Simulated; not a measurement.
# Simulated STM of Pd(100)-(3x1)-Ag surface alloy

What would an STM show on Pd(100)-(3x1)-Ag surface alloy at several biases?

Method: plane-wave DFT, PBE, built-in PAW, in the first sound run; inputs show where later runs differ.

## Step 1: The structure

The cell holds 12 atoms: 11 Pd and 1 Ag. Its edges and angles: a = 8.252 Å, b = 2.751 Å, c = 23.231 Å, α = 90.0°, β = 90.0°, γ = 90.0°. Vacuum lies along c.

## Step 2: Relaxation

The structure is relaxed first, because levels and dipoles at a surface follow the positions of the outer atoms.

input.yaml reads:

```yaml
crystal:
  lattice:
    - [8.2519361364, 0.0, 0.0]
    - [0.0, 2.7506453788, 0.0]
    - [0.0, 0.0, 23.231]
  atoms:
    - { symbol: Pd, position: [0.16666667, 0.5, 0.3658904051] }
    - { symbol: Pd, position: [0.5, 0.5, 0.3658904051] }
    - { symbol: Pd, position: [0.83333333, 0.5, 0.3658904051] }
    - { symbol: Pd, position: [0.0, 0.0, 0.4496147389] }
    - { symbol: Pd, position: [0.33333333, 0.0, 0.4496147389] }
    - { symbol: Pd, position: [0.66666667, 0.0, 0.4496147389] }
    - { symbol: Pd, position: [0.16666667, 0.5, 0.5333390728] }
    - { symbol: Pd, position: [0.5, 0.5, 0.5333390728] }
    - { symbol: Pd, position: [0.83333333, 0.5, 0.5333390728] }
    - { symbol: Pd, position: [0.0, 0.0, 0.6170634067] }
    - { symbol: Pd, position: [0.33333333, 0.0, 0.6170634067] }
    - { symbol: Ag, position: [0.66666667, 0.0, 0.6341095949] }
kpoints:
  mp_grid: { grid: [4, 10, 1] }
hamiltonian:
  xc: pbe
scf:
  occupations: { method: fermi_dirac, width: 0.1 }
  convergence: { dr2_threshold: 1.0e-08 }
efield:
  axis: 3
  dipole_correction: true
  ramp_position: 0.97
  ramp_width: 0.06
relax:
  f_tol: 0.015
  max_steps: 90
  constraints: [{ sites: [0, 1, 2, 3, 4, 5] }]
output:
  write_potential: true
  write_density: true
  volumetric_format: npy
```

Run with:

```console
> dft run input.yaml --threads 8 --pin off --max-ram 12288MiB --backend cpu --events-out ev --progress --plain --runs-dir out
```

Numbers of over 12 decimals in the logs are rounded to 6 here.

The program printed:

```text
Engine: dft, aarch64-unknown-linux-gnu
Pseudopotentials: kind: paw
Pseudopotential: Pd, paw, valence charge 18, recommended cutoff 420 eV (normal), Pd.paw
Pseudopotential: Ag, paw, valence charge 19, recommended cutoff 420 eV (normal), Ag.paw
Functional definition: PBE
  parameter kappa = 0.804
  parameter beta = 0.066725
  exchange = pbe_x(kappa = kappa, mu = beta*pi^2/3)
  correlation = pbe_c(beta = beta)
Crystal: 12 atoms, lattice volume = 527.301 Å³
Basis set: ecut = 420 eV, 10347 PW (Γ), exchange–correlation on 120×40×320 points (8 copies of the dense FFT grid, shifted against one another)
Bands: 131, of which v1, the nominal top of the filled ones, is band 109 counted from 1 (108 counted from 0)
Symmetry: 4 space group operations
Space group: Pmm2 (ITA 25), of the structure as read, at distance tolerance 8.1e-5 Å
k-points: 18 of 40
Non-local potential: Pd, projectors of the file, l = 0: 2, l = 1: 2, l = 2: 2, l = 3: 1
Non-local potential: Ag, projectors of the file, l = 0: 3, l = 1: 2, l = 2: 2, l = 3: 1
PAW form: soft (Blöchl's): semilocal exchange-correlation on the pseudo side does not see the compensation charge
PAW one-centre angular grid: Pd, 590 points (default); XC on 64 Gauss nodes
PAW one-centre angular grid: Ag, 590 points (default); XC on 64 Gauss nodes
Initial density: superposition of atomic densities (neutral atoms: chi_scale 0, normalization atom), corrected by the library's trained network
Initial wavefunctions: pseudopotential atomic-orbital guess
Functional: x = pbe(κ = 0.804, μ = 0.219515), c = pbe(β = 0.066725)
SCF iter   1: F=—  HF=-84288.265512 eV  |F-HF|=—  |Δ(HF+E_count)|=         —  Δρ=7.58e-3  dr2=1.73e0  ethr=1.77e-3  p=0.028 e·Å  D=9.44e-3 V/Å  ΔV_dip=-0.22 eV  dr2_dipole=6.02e-2  V_vac-E_F(+/−)=4.62/4.84 eV  ⟨swp⟩=8.3  Hψ=10193  notcnv=0  defer=67
efield: sawtooth ramp at fractional position 0.9700 (set: `efield.ramp_position`, or a place that a band, a saddle search or an elastic batch's reference lends), width 0.0600; the density the first Hamiltonian is built on has a dipole p = 0.028 e·Å; the dipole correction subtracts the counter field D = 9.44e-3 V/Å, which shifts the + side's vacuum level by -0.22 eV against the − side's; the planar-averaged density in the ramp window peaks in size at 1.1e-5 e/Å³
preconditioner: auto → LDOS  [metal: Δε(μ)=0.021 eV  Ē_g=6.900 eV  σ=0.100 eV  W_gap=0.05  n_scr=96 (ndim 8)  ℏωp=17.8 eV  f_vac=0.602  D(μ)=21.91/eV (n_scr^D=172)  β→1.0]
SCF iter   2: F=—  HF=-84288.223155 eV  |F-HF|=—  |Δ(HF+E_count)|=   4.24e-2  Δρ=5.79e-3  dr2=2.42e-1  ethr=7.96e-4  p=0.029 e·Å  D=9.86e-3 V/Å  ΔV_dip=-0.23 eV  dr2_dipole=1.60e-5  V_vac-E_F(+/−)=4.89/5.12 eV  ⟨swp⟩=2.4  Hψ=2915  notcnv=0  defer=165
SCF iter   3: F=—  HF=-84288.202703 eV  |F-HF|=—  |Δ(HF+E_count)|=   2.05e-2  Δρ=2.20e-3  dr2=1.44e-1  ethr=1.12e-4  p=0.022 e·Å  D=7.43e-3 V/Å  ΔV_dip=-0.17 eV  dr2_dipole=4.65e-4  V_vac-E_F(+/−)=4.85/5.02 eV  ⟨swp⟩=2.0  Hψ=3489  notcnv=0  defer=165
SCF iter   4: F=—  HF=-84288.197967 eV  |F-HF|=—  |Δ(HF+E_count)|=   4.74e-3  Δρ=1.15e-3  dr2=1.90e-2  ethr=6.65e-5  p=0.023 e·Å  D=8.02e-3 V/Å  ΔV_dip=-0.19 eV  dr2_dipole=2.14e-3  V_vac-E_F(+/−)=4.89/5.07 eV  ⟨swp⟩=1.1  Hψ=2194  notcnv=0  defer=165
SCF iter   5: F=—  HF=-84288.198929 eV  |F-HF|=—  |Δ(HF+E_count)|=   9.63e-4  Δρ=4.28e-4  dr2=2.92e-3  ethr=8.73e-6  p=0.025 e·Å  D=8.58e-3 V/Å  ΔV_dip=-0.20 eV  dr2_dipole=4.82e-4  V_vac-E_F(+/−)=4.89/5.09 eV  ⟨swp⟩=2.0  Hψ=2764  notcnv=0  defer=165
SCF iter   6: F=—  HF=-84288.199045 eV  |F-HF|=—  |Δ(HF+E_count)|=   1.16e-4  Δρ=1.57e-4  dr2=2.80e-4  ethr=1.35e-6  p=0.025 e·Å  D=8.70e-3 V/Å  ΔV_dip=-0.20 eV  dr2_dipole=2.76e-5  V_vac-E_F(+/−)=4.88/5.09 eV  ⟨swp⟩=2.0  Hψ=3058  notcnv=0  defer=165
SCF iter   7: F=—  HF=-84288.199051 eV  |F-HF|=—  |Δ(HF+E_count)|=   6.05e-6  Δρ=8.88e-5  dr2=9.07e-5  ethr=1.29e-7  p=0.025 e·Å  D=8.73e-3 V/Å  ΔV_dip=-0.20 eV  dr2_dipole=3.02e-11  V_vac-E_F(+/−)=4.88/5.09 eV  ⟨swp⟩=1.6  Hψ=2326  notcnv=0  defer=165
SCF iter   8: F=—  HF=-84288.199182 eV  |F-HF|=—  |Δ(HF+E_count)|=   1.31e-4  Δρ=4.57e-5  dr2=2.44e-5  ethr=4.18e-8  p=0.025 e·Å  D=8.69e-3 V/Å  ΔV_dip=-0.20 eV  dr2_dipole=4.26e-7  V_vac-E_F(+/−)=4.88/5.09 eV  ⟨swp⟩=1.4  Hψ=2252  notcnv=0  defer=165
SCF iter   9: F=—  HF=-84288.199201 eV  |F-HF|=—  |Δ(HF+E_count)|=   1.97e-5  Δρ=1.60e-5  dr2=3.21e-6  ethr=1.13e-8  p=0.025 e·Å  D=8.66e-3 V/Å  ΔV_dip=-0.20 eV  dr2_dipole=8.57e-8  V_vac-E_F(+/−)=4.88/5.09 eV  ⟨swp⟩=2.0  Hψ=2648  notcnv=0  defer=165
SCF iter  10: F=—  HF=-84288.198892 eV  |F-HF|=—  |Δ(HF+E_count)|=   3.09e-4  Δρ=5.68e-6  dr2=5.46e-7  ethr=1.48e-9  p=0.025 e·Å  D=8.66e-3 V/Å  ΔV_dip=-0.20 eV  dr2_dipole=2.89e-8  V_vac-E_F(+/−)=4.88/5.09 eV  ⟨swp⟩=1.9  Hψ=3060  notcnv=0  defer=148
SCF iter  11: F=—  HF=-84288.198893 eV  |F-HF|=—  |Δ(HF+E_count)|=   7.01e-7  Δρ=3.15e-6  dr2=9.07e-8  ethr=2.52e-10  p=0.025 e·Å  D=8.67e-3 V/Å  ΔV_dip=-0.20 eV  dr2_dipole=4.13e-11  V_vac-E_F(+/−)=4.88/5.09 eV  ⟨swp⟩=2.2  Hψ=3212  notcnv=0  defer=148
SCF iter  12: F=—  HF=-84288.198893 eV  |F-HF|=—  |Δ(HF+E_count)|=   9.11e-8  Δρ=1.54e-6  dr2=2.82e-8  ethr=4.18e-11  p=0.025 e·Å  D=8.67e-3 V/Å  ΔV_dip=-0.20 eV  dr2_dipole=5.60e-10  V_vac-E_F(+/−)=4.88/5.09 eV  ⟨swp⟩=2.1  Hψ=3157  notcnv=0  defer=148
SCF iter  13: F=-84288.198893 eV  HF=-84288.198893 eV  |F-HF|=1.71e-8  |Δ(HF+E_count)|=   3.88e-8  Δρ=8.14e-7  dr2=8.29e-9  ethr=4.61e-12  p=0.025 e·Å  D=8.67e-3 V/Å  ΔV_dip=-0.20 eV  dr2_dipole=3.43e-10  V_vac-E_F(+/−)=4.88/5.09 eV  ⟨swp⟩=8.8  Hψ=13875  notcnv=0
SCF 1 converged in 13 iterations: F = -84288.198893 eV  dr2 = 8.29e-9
  greatest PAW one-centre occupation: 1.000 electrons in one spin orbital (limit 2), on the Ag atom at site 11 (counted from 0), in its partial waves of l = 0
relax step   1: F+E_penalty+E_count = -84288.19889319 eV  Δ(F+E_penalty+E_count) = +0.000e0 eV  max|allowed force component| = 5.306e-1 eV/Å  Δτ_max = 0.0000 Å  (13 SCF iters, accepted)
Initial density: handed on by an earlier stage of this run
Initial wavefunctions: those handed on with the density
iter 1 solved again at ethr=8.97e-5 eV; its pass at ethr=3.10e-3 eV (dr2=1.95e-1 eV) is discarded
SCF iter   1: F=—  HF=-84288.314076 eV  |F-HF|=—  |Δ(HF+E_count)|=         —  Δρ=5.96e-3  dr2=1.82e-1  ethr=8.97e-5  p=0.025 e·Å  D=8.67e-3 V/Å  ΔV_dip=-0.20 eV  dr2_dipole=1.44e-4  V_vac-E_F(+/−)=4.91/5.11 eV  ⟨swp⟩=1.8  Hψ=9081  notcnv=0  defer=144
[...]
SCF 3 converged in 10 iterations: F = -84288.305018 eV  dr2 = 3.71e-9
relax step   3: F+E_penalty+E_count = -84288.30501785 eV  Δ(F+E_penalty+E_count) = -2.650e-2 eV  max|allowed force component| = 2.145e-2 eV/Å  Δτ_max = 0.0713 Å  (10 SCF iters, accepted)
SCF iter   1: F=—  HF=-84288.305418 eV  |F-HF|=—  |Δ(HF+E_count)|=         —  Δρ=2.38e-4  dr2=4.72e-4  ethr=5.16e-7  p=0.023 e·Å  D=8.03e-3 V/Å  ΔV_dip=-0.19 eV  dr2_dipole=7.11e-5  V_vac-E_F(+/−)=4.91/5.10 eV  ⟨swp⟩=2.8  Hψ=4977  notcnv=0  defer=162
efield: sawtooth ramp at fractional position 0.9700 (set: `efield.ramp_position`, or a place that a band, a saddle search or an elastic batch's reference lends), width 0.0600; the density the first Hamiltonian is built on has a dipole p = 0.023 e·Å; the dipole correction subtracts the counter field D = 8.03e-3 V/Å, which shifts the + side's vacuum level by -0.19 eV against the − side's; the planar-averaged density in the ramp window peaks in size at 1.2e-6 e/Å³
preconditioner: auto → LDOS  [metal: Δε(μ)=0.001 eV  Ē_g=7.001 eV  σ=0.100 eV  W_gap=0.00  n_scr=96 (ndim 8)  ℏωp=17.8 eV  f_vac=0.601  D(μ)=21.88/eV (n_scr^D=172)  β→1.0]
SCF iter   2: F=—  HF=-84288.305428 eV  |F-HF|=—  |Δ(HF+E_count)|=   9.77e-6  Δρ=1.57e-4  dr2=2.70e-4  ethr=2.18e-7  p=0.024 e·Å  D=8.10e-3 V/Å  ΔV_dip=-0.19 eV  dr2_dipole=3.36e-6  V_vac-E_F(+/−)=4.91/5.10 eV  ⟨swp⟩=2.1  Hψ=4169  notcnv=0  defer=163
SCF iter   3: F=—  HF=-84288.305362 eV  |F-HF|=—  |Δ(HF+E_count)|=   6.60e-5  Δρ=3.67e-5  dr2=3.33e-5  ethr=1.24e-7  p=0.023 e·Å  D=8.01e-3 V/Å  ΔV_dip=-0.19 eV  dr2_dipole=4.55e-6  V_vac-E_F(+/−)=4.91/5.10 eV  ⟨swp⟩=2.1  Hψ=3649  notcnv=0  defer=163
SCF iter   4: F=—  HF=-84288.305495 eV  |F-HF|=—  |Δ(HF+E_count)|=   1.32e-4  Δρ=2.18e-5  dr2=6.28e-6  ethr=1.54e-8  p=0.023 e·Å  D=8.01e-3 V/Å  ΔV_dip=-0.19 eV  dr2_dipole=8.29e-7  V_vac-E_F(+/−)=4.91/5.10 eV  ⟨swp⟩=2.4  Hψ=3160  notcnv=0  defer=163
SCF iter   5: F=—  HF=-84288.305166 eV  |F-HF|=—  |Δ(HF+E_count)|=   3.28e-4  Δρ=9.37e-6  dr2=1.41e-6  ethr=2.89e-9  p=0.023 e·Å  D=8.01e-3 V/Å  ΔV_dip=-0.19 eV  dr2_dipole=5.73e-8  V_vac-E_F(+/−)=4.91/5.10 eV  ⟨swp⟩=1.9  Hψ=2942  notcnv=0  defer=163
SCF iter   6: F=—  HF=-84288.305167 eV  |F-HF|=—  |Δ(HF+E_count)|=   8.55e-7  Δρ=4.32e-6  dr2=2.84e-7  ethr=6.50e-10  p=0.023 e·Å  D=8.01e-3 V/Å  ΔV_dip=-0.19 eV  dr2_dipole=4.17e-9  V_vac-E_F(+/−)=4.91/5.10 eV  ⟨swp⟩=1.4  Hψ=2434  notcnv=0  defer=163
SCF iter   7: F=—  HF=-84288.305167 eV  |F-HF|=—  |Δ(HF+E_count)|=   2.80e-7  Δρ=2.19e-6  dr2=8.02e-8  ethr=1.31e-10  p=0.023 e·Å  D=8.01e-3 V/Å  ΔV_dip=-0.19 eV  dr2_dipole=5.07e-9  V_vac-E_F(+/−)=4.91/5.10 eV  ⟨swp⟩=1.7  Hψ=2586  notcnv=0  defer=163
SCF iter   8: F=—  HF=-84288.305167 eV  |F-HF|=—  |Δ(HF+E_count)|=   1.01e-7  Δρ=9.56e-7  dr2=1.09e-8  ethr=3.70e-11  p=0.023 e·Å  D=8.01e-3 V/Å  ΔV_dip=-0.19 eV  dr2_dipole=5.96e-10  V_vac-E_F(+/−)=4.91/5.10 eV  ⟨swp⟩=1.6  Hψ=2397  notcnv=0  defer=163
SCF iter   9: F=-84288.305167 eV  HF=-84288.305167 eV  |F-HF|=3.57e-9  |Δ(HF+E_count)|=   2.54e-8  Δρ=2.64e-7  dr2=7.79e-10  ethr=4.61e-12  p=0.023 e·Å  D=8.01e-3 V/Å  ΔV_dip=-0.19 eV  dr2_dipole=6.26e-11  V_vac-E_F(+/−)=4.91/5.10 eV  ⟨swp⟩=8.1  Hψ=13346  notcnv=0
SCF 4 converged in 9 iterations: F = -84288.305167 eV  dr2 = 7.79e-10
relax step   4: F+E_penalty+E_count = -84288.30516740 eV  Δ(F+E_penalty+E_count) = -1.495e-4 eV  max|allowed force component| = 3.841e-3 eV/Å  Δτ_max = 0.0036 Å  (9 SCF iters, accepted)
NSCF: frozen V_eff on 18 k-points
the band table was solved once a step of the walk had ended and its energy, with any forces and stress, was formed, with the checks that follow a solve (12027 applications of the Hamiltonian). They found nothing against the state; the energy, forces and stress were not computed again (output.eigenvalues in the input reference)
WARN: The output density's exchange-correlation potential varies sharply where the density is thin. Do not read a vacuum level from v_tot or v_xc, or from such a field of the output density. On a cell that repeats whose density bears no net charge and no dipole along the vacuum's axis use v_es (v_loc + v_h of the components); under efield.dipole_correction with no amplitude use v_es + v_field, which holds any externa [...]
SCF converged after 9 iterations
Free energy (F): -84288.305167 eV
Harris-Foulkes:  -84288.305167 eV  (|F-HF|=3.57e-9)
Internal energy: -84287.609371 eV  (E = F + TS)
E sigma→0 (E₀):  -84287.957269 eV
Entropy (-TS):   -0.695796 eV (-57.983 meV/atom)
Fermi energy:    3.343430 eV
Dipole field:    D = 0.008018 V/Å  (p = 0.023365 e·Å, saw-weighted, corrected)
Work function:   Φ+ = 4.9105 eV   Φ− = 5.0967 eV
Levels:          The Fermi level and band energies are counted from a zero that moves with the ramp; work functions are not
--- Per-component energies (eV) ---
  E_band       = -5187.429062
  E_kinetic    = 6175.828534
  E_local      = -341185.062704  (includes V_loc(G=0)·N_el)
  E_nonlocal   = 2475.228490
  E_hartree    = 166970.548681
  E_xc         = -2032.772584
  E_vxc        = -2552.027928  (∫ρ·V_xc dr)
  E_paw        = -45159.350435  (= ΣΔE_a)
  E_vpaw       = -4042.722730  (= ΣTr[D̂ρ^β])
  E_aug_tail   = 0.002720  (compensation charges beyond the density's cutoff)
  E_efield     = 0.000094  (sawtooth field / dipole correction)
  E_vefield    = 0.226565  (∫n·V_field dr)
  E_ewald      = 128467.967833
  E_smearing   = -0.695796  (= −TS)
  E_closure    = -0.000000  (closes the sum)
  Σ components = -84288.305167   (vs F -84288.305167, Δ=0.00e0)
--- Forces (eV/Å), atoms counted from 1 ---
  atom   1  Pd    -0.00000000    -0.00000000    -0.21185205
  atom   2  Pd    -0.02039756     0.00000000    -0.19140780
  atom   3  Pd     0.02039756    -0.00000000    -0.19140780
  atom   4  Pd    -0.07361909     0.00000000     0.14851413
  atom   5  Pd     0.07361909    -0.00000000     0.14851413
  atom   6  Pd    -0.00000000     0.00000000     0.29044923
  atom   7  Pd     0.00000000     0.00000000     0.00254910
  atom   8  Pd    -0.00143998    -0.00000000     0.00384087
  atom   9  Pd     0.00143998     0.00000000     0.00384087
  atom  10  Pd     0.00016082     0.00000000    -0.00252711
  atom  11  Pd    -0.00016082    -0.00000000    -0.00252711
  atom  12  Ag     0.00000000    -0.00000000     0.00201439
  max |Σ_I F_I| component: 8.60e-7 eV/Å
--- Band table (eV; the first three rows and the last of 18) ---
  k-point 0: bands = [... 105 lower, 2.9471, 3.0265, 3.0690, 3.1824, 3.2414, 3.2520, 3.3151, 3.3419, ... 18 higher]
  k-point 1: bands = [... 105 lower, 2.9830, 2.9925, 3.0647, 3.1190, 3.1886, 3.1902, 3.2805, 3.4283, ... 18 higher]
  k-point 2: bands = [... 105 lower, 2.9078, 2.9939, 3.0462, 3.1991, 3.2333, 3.3702, 3.4131, 3.5987, ... 18 higher]
  k-point 17: bands = [... 105 lower, 3.6889, 3.7440, 3.9839, 5.9707, 6.1057, 6.2072, 6.2087, 6.4362, ... 18 higher]
--- Relaxed structure (4 steps of the walk, 4 accepted, 0 SCFs on fresh bases) ---
  F+E_penalty+E_count = -84288.30516740 eV   max|allowed force component| = 3.841e-3 eV/Å
  atoms:
    - { symbol: Pd, position: [0.166667, 0.500000, 0.365890] }
    - { symbol: Pd, position: [0.500000, 0.500000, 0.365890] }
    - { symbol: Pd, position: [0.833333, 0.500000, 0.365890] }
    - { symbol: Pd, position: [1.6666666704153361e-9, 0.0, 0.449615] }
    - { symbol: Pd, position: [0.333333, 0.0, 0.449615] }
    - { symbol: Pd, position: [0.666667, 0.0, 0.449615] }
    - { symbol: Pd, position: [0.166667, 0.500000, 0.534979] }
    - { symbol: Pd, position: [0.501715, 0.500000, 0.536777] }
    - { symbol: Pd, position: [0.831618, 0.500000, 0.536777] }
    - { symbol: Pd, position: [0.00367627, -6.122219090728899e-19, 0.620823] }
    - { symbol: Pd, position: [0.329657, 6.122219090728891e-19, 0.620823] }
    - { symbol: Ag, position: [0.666667, 0, 0.628640] }
```

The job ended after 2.1 min (8 threads of Arm Neoverse N1, shared host; peak memory 3.1 GiB).

Relaxation path:

```
step  energy less that of the first step (eV)  largest force component (eV/Å)
   1                                   0.0000                          0.5306
   2                                  -0.0796                          0.4238
   3                                  -0.1061                          0.0214
   4                                  -0.1063                          0.0038
```

Forces are held to the 4 operations that the run works with; a distortion that breaks them can't arise in this run.

The atoms that moved most (Å):

```
atom      dx     dy      dz  length
Ag12   0.000  0.000  -0.127   0.127
Pd10   0.030  0.000   0.087   0.092
Pd11  -0.030  0.000   0.087   0.092
 Pd8   0.014  0.000   0.080   0.081
 Pd9  -0.014  0.000   0.080   0.081
 Pd7   0.000  0.000   0.038   0.038
```

The relaxed structure:

```cif
data_structure
_symmetry_space_group_name_H-M 'P 1'
_symmetry_Int_Tables_number 1
_cell_length_a 8.2519
_cell_length_b 2.7506
_cell_length_c 23.2310
_cell_angle_alpha 90.000
_cell_angle_beta 90.000
_cell_angle_gamma 90.000
_cell_volume 527.30
loop_
_atom_site_label
_atom_site_type_symbol
_atom_site_fract_x
_atom_site_fract_y
_atom_site_fract_z
_atom_site_occupancy
Pd1 Pd 0.16667 0.50000 0.36589 1
Pd2 Pd 0.50000 0.50000 0.36589 1
Pd3 Pd 0.83333 0.50000 0.36589 1
Pd4 Pd 0.00000 0.00000 0.44961 1
Pd5 Pd 0.33333 0.00000 0.44961 1
Pd6 Pd 0.66667 0.00000 0.44961 1
Pd7 Pd 0.16667 0.50000 0.53498 1
Pd8 Pd 0.50172 0.50000 0.53678 1
Pd9 Pd 0.83162 0.50000 0.53678 1
Pd10 Pd 0.00368 0.00000 0.62082 1
Pd11 Pd 0.32966 0.00000 0.62082 1
Ag12 Ag 0.66667 0.00000 0.62864 1
```

Numbers from this step:

```yaml
energy_at_zero_smearing: -84287.9573 eV
work_function_upper_face: 4.910 eV
work_function_lower_face: 5.097 eV
dipole_along_the_normal: 0.02336 e·Å
step_between_the_vacuum_levels: -0.1863 eV
```

The relaxation took 4 steps and lowered the energy by 0.11 eV; the largest force on the free atoms ends at 0.0038 eV/Å.

The work function of the upper face is 4.91 eV.

(Part 1 of 3 ends here.)

[Logs are printed without paths, hosts, clocks, repeated set-up lines and the standing remarks that a program may print on its own settings, such as how far it seeks lower states.]

[Hosts, paths, dates, database ids (printed as entryN), source tags and the programs' standing remarks are cut or masked in the printed files.]
